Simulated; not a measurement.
# Calculated records

```
! title: Stack of 1T-HfO2 under 2H-MoS2, upper layer turned by 180° in a perpendicular field
! method: plane-wave DFT, PBE-D4, built-in PAW (and 3 further levels or steps)
! program: unnamed code
! settings of one run: cutoff 420 eV, 18×18×1 k-mesh, smearing width 0.05 eV, 2 layers, stack of 1T-HfO2 under 2H-MoS2, upper layer turned by 180°
! cost: 11 runs, 11 min in all on 4 threads of Arm Neoverse V1, shared host (the runs of this entry)
! notes: The program’s warnings: xc potential rough in thin density. Semilocal functionals give gaps that are too small, and excitons are not included. The field series itself is without spin-orbit coupling.
! gap without field: 1.39 eV
! ionisation energy, upper face: 5.81 eV
! electron affinity, upper face: 4.43 eV
! step between the vacuum levels: -0.107 eV
! equivalent conductor thickness, atoms held: 8.05 Å
! largest split over 2k that stays linear in k at 0.3 V/Å: 0.0368 eV Å
CELL_PARAMETERS angstrom
3.20644 0.00000 0.00000
-1.60322 2.77686 0.00000
0.00000 0.00000 25.91924
ATOMIC_POSITIONS crystal
O 0.66667 0.33333 0.34723
Hf 0.00000 0.00000 0.38537
O 0.33333 0.66667 0.42325
S 0.00000 0.00000 0.53340
Mo 0.33333 0.66667 0.59302
S 0.00000 0.00000 0.65277
```

[Logs are printed without paths, hosts, clocks, repeated set-up lines and the standing remarks that a program may print on its own settings, such as how far it seeks lower states.]

[Hosts, paths, dates, database ids (printed as entryN), source tags and the programs' standing remarks are cut or masked in the printed files.]

[Maps of the electrostatic potential energy from the program leave out the sawtooth potential of an applied field or a dipole correction, so their vacuum need not be flat; planar profiles and work functions include it.]
